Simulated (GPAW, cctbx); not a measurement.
# AgO: what bonding does to one electron reflection, worked out

AgO, F-43m (no. 216), a = 5.0447 Å, b = 5.0447 Å, c = 5.0447 Å, α = 90.00°, β = 90.00°, γ = 90.00°.

| atom | mult. | x | y | z |
| --- | --- | --- | --- | --- |
| Ag1 | 4 | 0 | 0 | 0 |
| O1 | 4 | 1/4 | 3/4 | 3/4 |

The structure was built from the zinc-blende structure type, with a starting volume within about 10 % of a database entry's, and then relaxed; it need not be the stable form.

A DFT run (GPAW, PBE, 550 eV, 6×6×6 k-points, Fermi–Dirac width 0.05 eV) gives the static X-ray structure factor of 020 as 129.111 e for the conventional cell; superposed free atoms give 130.290 e. **Problem.** Find the Fourier component V of the crystal potential and the two-beam extinction distance at 80 kV in both cases.

## 1. Geometry

The cell volume is Ω = 128.38 Å³ and d(020) = 2.5223 Å, so g = 1/d = 0.3965 Å⁻¹.

## 2. The nuclei

Electrons feel nuclei as well as electrons, so the nuclear charges are summed with the same phases.

Phase sums Σ exp(2πi h·x), turned so that the total is real and positive: Ag +4.000, O -4.000. Then F_Z = 47 × (+4.000) + 8 × (-4.000) = 156.00 e. The electron term has the same sign for this reflection.

## 3. Mott–Bethe

Poisson's equation, term by term, gives V = (e/4πε₀)(F_Z − F)/(πΩg²), with e/4πε₀ = 14.3996 V Å.

The prefactor is 14.3996 × 2.5223²/(π × 128.38) = 0.22714 V per electron. Free atoms: (156.00 − 130.290) × 0.22714 = 5.840 V. Crystal: (156.00 − 129.111) × 0.22714 = 6.107 V. F changes by -0.90 % and V by +4.6 %: the same 1.18 e is measured against F_Z − F = 25.7 e in place of F = 130.3 e.

## 4. Extinction distance

In the two-beam case ξ = 1/(λU) with U = 2γm₀eV/h², that is ξ = 150.41 V Å²/(γλV).

At 80 kV, λ = 0.04176 Å and γ = 1.1566. Free atoms: ξ = 533 Å. Crystal: ξ = 510 Å. The thickness fringes go as sin²(πt/ξ), so the two patterns slip by a quarter of a period when t|1/ξ₁ − 1/ξ₀| = 1/4, at t ≈ 291 nm. Thermal motion, absorption and many-beam coupling, left out here, change a real pattern.

## 5. Answer

V(020) is 6.11 V against 5.84 V, and ξ is 510 against 533 Å. Limits: static atoms, two beams.

What the underlying runs cost (AgO), on shared hosts:

| program | run | level | atoms | k-mesh | cutoff | hardware | wall time |
| --- | --- | --- | --- | --- | --- | --- | --- |
| GPAW | relaxation | PBE | 2 | 5×5×5 | 900 eV | 4 MPI ranks of Arm Neoverse V1 | 12 s |
| GPAW | SCF and density | PBE | 2 | 6×6×6 | 550 eV | 4 MPI ranks of Arm Neoverse V1 | 5.2 s |
| cctbx | structure factors | – | – | – | – | 1 thread of Arm Neoverse V1 | 0.37 s |

Each time is that of one step. Some steps read the files of earlier runs, which need not all be listed here.
